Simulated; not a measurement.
# BN on SnS2: bands of a van der Waals stack, part 4 of 4

On which sheet do the band edges of BN on SnS2 lie? Spin–orbit coupling is left out of the bands unless a step names it.

DFT, PBE, plane-wave PAW, default files, scalar-relativistic.

So far, gap on the k-mesh (eV): step 2 (relaxation) 0.726; step 3 (unfolding onto the small cell) 0.723; step 4 (unfolding onto the lower sheet) 0.723.

### 5. Other settings: scf.initial_density.chi_scale = 0.3 and basis.xc_grid = 2

This step: DFT, PBE, plane-wave PAW, default files, scalar-relativistic; changed: scf.initial_density.chi_scale = 0.3, basis.xc_grid = 2.

Some settings are changed to see whether the read-outs move.

input.yaml reads:

```yaml
crystal:
  lattice:
    - [7.428406258, 0.0, 0.0]
    - [-3.714203129, 6.4331885291, 0.0]
    - [0.0, 0.0, 20.272064295]
  atoms:
    - { symbol: "N", position: [0.2777414677, 0.8888624806, 0.6535262063] }
    - { symbol: "N", position: [0.2777578769, 0.5555157539, 0.656458526] }
    - { symbol: "N", position: [0.611121013, 0.8888624806, 0.6535262063] }
    - { symbol: "N", position: [0.2777578738, 0.2222256336, 0.6564585165] }
    - { symbol: "N", position: [0.6110411357, 0.5555123311, 0.6543473145] }
    - { symbol: "N", position: [0.9444712064, 0.8889424128, 0.6543471497] }
    - { symbol: "N", position: [0.6111210067, 0.2222420134, 0.6535264008] }
    - { symbol: "N", position: [0.9444711953, 0.5555123311, 0.6543473145] }
    - { symbol: "N", position: [0.9444677598, 0.2222256336, 0.6564585165] }
    - { symbol: B, position: [0.1666855202, 0.6665900426, 0.6546942172] }
    - { symbol: B, position: [0.166660949, 0.3333218981, 0.6567993092] }
    - { symbol: B, position: [0.4999045224, 0.6665900426, 0.6546942172] }
    - { symbol: B, position: [0.1666855371, 1.0000783477, 0.6546941604] }
    - { symbol: B, position: [0.4999045264, 0.3332973295, 0.6546942945] }
    - { symbol: B, position: [0.8333276331, 0.6666552661, 0.6538513722] }
    - { symbol: B, position: [0.4999942809, 0.9999885618, 0.6533953692] }
    - { symbol: B, position: [0.8333928031, 0.3332973295, 0.6546942945] }
    - { symbol: B, position: [0.8333928106, 1.0000783477, 0.6546941604] }
    - { symbol: S, position: [0.3336441384, 0.1663562997, 0.4896087484] }
    - { symbol: S, position: [0.333643983, 0.6672879659, 0.4896088065] }
    - { symbol: S, position: [0.8327121613, 0.1663562997, 0.4896087484] }
    - { symbol: S, position: [0.8333333114, 0.6666666228, 0.4895254036] }
    - { symbol: Sn, position: [0.166666759, 0.333333518, 0.4175877895] }
    - { symbol: Sn, position: [0.1667738307, 0.833387021, 0.4172705605] }
    - { symbol: Sn, position: [0.6666132017, 0.3332264034, 0.4172704787] }
    - { symbol: Sn, position: [0.6666131902, 0.833387021, 0.4172705605] }
    - { symbol: S, position: [0.0001613764, 0.0003227529, 0.345087631] }
    - { symbol: S, position: [0.0001615654, 0.4998389689, 0.345087616] }
    - { symbol: S, position: [0.4999999908, -1.83e-08, 0.3448506947] }
    - { symbol: S, position: [0.4996774035, 0.4998389689, 0.345087616] }
kpoints:
  mp_grid: { grid: [6, 6, 1] }
scf:
  occupations: { method: fermi_dirac, width: 0.02 }
  n_extra_bands: 25
  initial_density: { chi_scale: 0.3 }
hamiltonian:
  xc: pbe
  pseudopotentials: { kind: paw }
output:
  forces: true
  write_potential: true
  volumetric_format: []
  dos:
    projected:
      site_lists:
        upper: [0, 1, 2, 3, 4, 5, 6, 7, 8, 9, 10, 11, 12, 13, 14, 15, 16, 17]
        lower: [18, 19, 20, 21, 22, 23, 24, 25, 26, 27, 28, 29]
    de: 0.05
    e_range: [-30, 12]
    method: { smearing: { sigma: 0.12, scheme: gaussian } }
efield:
  axis: 3
  dipole_correction: true
basis:
  xc_grid: 2
```

Run with:

```
$ dft run input.yaml --threads 4 --pin off --max-ram 14336MiB --backend cpu --events-out ev --progress --plain --runs-dir out
```

Numbers of over 12 decimals in the logs are rounded to 6 here.

Log:

```text
[...]
Crystal: 30 atoms, lattice volume = 968.768 Å³
Basis set: ecut = 420 eV, 18895 PW (Γ), exchange–correlation on 100×100×288 points (8 copies of the dense FFT grid, shifted against one another)
Bands: 113, of which v1, the nominal top of the filled ones, is band 88 counted from 1 (87 counted from 0)
Symmetry: 6 space group operations
[...]
k-points: 7 of 36 (time reversal used)
[...]
SCF iter   1: F=—  HF=-36216.553236 eV  |F-HF|=—  |Δ(HF+E_count)|=         —  Δρ=5.84e-2  dr2=5.16e1  ethr=3.10e-3  p=-0.004 e·Å  D=-8.35e-4 V/Å  ΔV_dip=0.02 eV  dr2_dipole=8.41e-3  V_vac-E_F(+/−)=8.17/8.15 eV  ⟨swp⟩=8.4  Hψ=4028  notcnv=0  defer=56
[...]
SCF iter  11: F=-36199.377670 eV  HF=-36199.377670 eV  |F-HF|=1.09e-8  |Δ(HF+E_count)|=   6.37e-8  Δρ=1.08e-6  dr2=1.15e-8  ethr=5.68e-11  p=0.055 e·Å  D=1.02e-2 V/Å  ΔV_dip=-0.21 eV  dr2_dipole=6.58e-11  V_vac-E_F(+/−)=5.43/5.63 eV  ⟨swp⟩=25.9  Hψ=8388  notcnv=0
SCF 1 converged in 11 iterations: F = -36199.377670 eV  dr2 = 1.15e-8
[...]
SCF converged after 11 iterations
Free energy (F): -36199.377670 eV
[...]
Internal energy: -36199.377670 eV  (E = F + TS)
E sigma→0 (E₀):  -36199.377670 eV
Fermi energy:    -0.086876 eV
Dipole field:    D = 0.010238 V/Å  (p = 0.054811 e·Å, saw-weighted, corrected)
Work function:   Φ+ = 5.4261 eV   Φ− = 5.6337 eV
[...]
--- Forces (eV/Å), atoms counted from 1 ---
  atom   1  N      0.00165110     0.00095326     0.02931658
  atom   2  N      0.00000000    -0.00004238     0.03169240
  atom   3  N     -0.00165110     0.00095326     0.02931658
  atom   4  N     -0.00003670     0.00002119     0.03169240
  atom   5  N      0.00035526     0.00020511     0.03079619
  atom   6  N      0.00000000    -0.00041022     0.03079619
  atom   7  N      0.00000000    -0.00190652     0.02931658
  atom   8  N     -0.00035526     0.00020511     0.03079619
  atom   9  N      0.00003670     0.00002119     0.03169240
  atom  10  B     -0.00005742     0.00045640     0.04018731
  atom  11  B     -0.00000000    -0.00000000     0.04409819
  atom  12  B      0.00005742     0.00045640     0.04018731
  atom  13  B      0.00036655    -0.00027793     0.04018731
  atom  14  B      0.00042397    -0.00017847     0.04018731
  atom  15  B     -0.00000000    -0.00000000     0.03584841
  atom  16  B     -0.00000000    -0.00000000     0.04119720
  atom  17  B     -0.00042397    -0.00017847     0.04018731
  atom  18  B     -0.00036655    -0.00027793     0.04018731
  atom  19  S     -0.00229333     0.00132406    -0.01884598
  atom  20  S      0.00000000    -0.00264811    -0.01884598
  atom  21  S      0.00229333     0.00132406    -0.01884598
  atom  22  S      0.00000000     0.00000000    -0.02285716
  atom  23  Sn    -0.00000000     0.00000000    -0.05340703
  atom  24  Sn    -0.00227753    -0.00131493    -0.05450563
  atom  25  Sn    -0.00000000     0.00262986    -0.05450563
  atom  26  Sn     0.00227753    -0.00131493    -0.05450563
  atom  27  S     -0.00000000    -0.00010226    -0.08603758
  atom  28  S     -0.00008856     0.00005113    -0.08603758
  atom  29  S     -0.00000000    -0.00000000    -0.08335966
  atom  30  S      0.00008856     0.00005113    -0.08603758
  max |Σ_I F_I| component: 1.08e-4 eV/Å
--- Band table (eV; the first three rows and the last of 7) ---
  k-point 0: bands = [... 84 lower, -1.4503, -1.4503, -0.4465, -0.4465, 0.2766, 0.2833, 0.2833, 0.9877, ... 21 higher]
  k-point 1: bands = [... 84 lower, -1.5342, -1.3709, -0.5995, -0.5989, 0.4064, 0.5662, 0.5700, 1.2806, ... 21 higher]
  k-point 2: bands = [... 84 lower, -1.4697, -1.3362, -0.9922, -0.9921, 0.7534, 1.1156, 1.1185, 1.5164, ... 21 higher]
  k-point 6: bands = [... 84 lower, -1.5478, -1.2033, -1.1928, -1.1648, 1.3899, 1.4896, 1.5021, 1.5118, ... 21 higher]
```

The job ended after 42 s (4 threads of Arm Neoverse V1, shared host; peak memory 2.5 GiB).

Numbers from this step:

* Fermi energy: -0.08688 eV

Side by side:

```tsv
quantity	this run	base run	difference
ionisation potential, upper face (eV)	5.7858	5.7859	-1.0e-4
upper vacuum level less the lowest empty level (Kohn–Sham affinity) (eV)	5.0627	5.0628	-1.0e-4
gap on the k-mesh (eV)	0.72308	0.72310	-2.0e-5
```

The ionisation potential, upper vacuum level less the lowest empty level (Kohn–Sham affinity) and gap on the k-mesh move by 0.00 eV at most against the base run, and the converged energy is the same to the last digits.

### 6. Outcome

| Property | Result |
| --- | --- |
| least gap of the main run, on its meshes and path | 0.72 eV |
| ionisation potential, upper and lower face | 5.79 and 5.99 eV |
| strongest listed peak within 13 eV of the zero, at 1486.7 eV | 12.0 eV binding, mostly S 3s |
| strongest listed peak within 13 eV of the zero, at 21.2 eV | 1.2 eV binding, mostly N 2p |

**Reading.** BN on SnS2 has a gap of 0.72 eV. At 21.2 eV the valence spectrum has its highest listed peaks within 10.4 eV at 1.2 eV (N 2p), 2.7 eV (N 2p), 3.2 eV (N 2p), 4.0 eV (N 2p) and 8.2 eV (N 2p). At 1486.7 eV the valence spectrum has its highest listed peaks within 13 eV at 1.2 eV (S 3p), 2.8 eV (S 3p), 4.6 eV (mixed, S 3p leading), 7.3 eV (mixed, Sn 5s leading) and 12.0 eV (S 3s), and the deeper Sn 4d line at 21.5 eV is higher still (without the spin–orbit splitting that a measurement shows). The shell named is the one with most of the intensity, cross sections included, not always the one with most states there. In the main run, from 1486.7 eV towards hard X-rays the S 3s share grows by 9 points, as its cross section falls more slowly with photon energy than those of the shells it gains on. With unfolded onto the lower sheet's zone, the ionisation potential stays within 0.02 eV. Semilocal functionals put filled localised shells such as Sn 4d too near the top of the filled states. Spin–orbit coupling is left out, which matters for the heavy atoms here. Semilocal Kohn–Sham gaps are too small. Each sheet is strained by 1.02 % to share the cell, which shifts its band edges from those of the free sheet. Unfolded onto one sheet's zone, the other sheet's bands appear as copies of varying weight, since they don't share its period.

[Logs are printed without paths, hosts, clocks, repeated set-up lines and the standing remarks that a program may print on its own settings, such as how far it seeks lower states.]

[Hosts, paths, dates, database ids (printed as entryN), source tags and the programs' standing remarks are cut or masked in the printed files.]

[Maps of the electrostatic potential energy from the program leave out the sawtooth potential of an applied field or a dipole correction, so their vacuum need not be flat; work functions include it.]
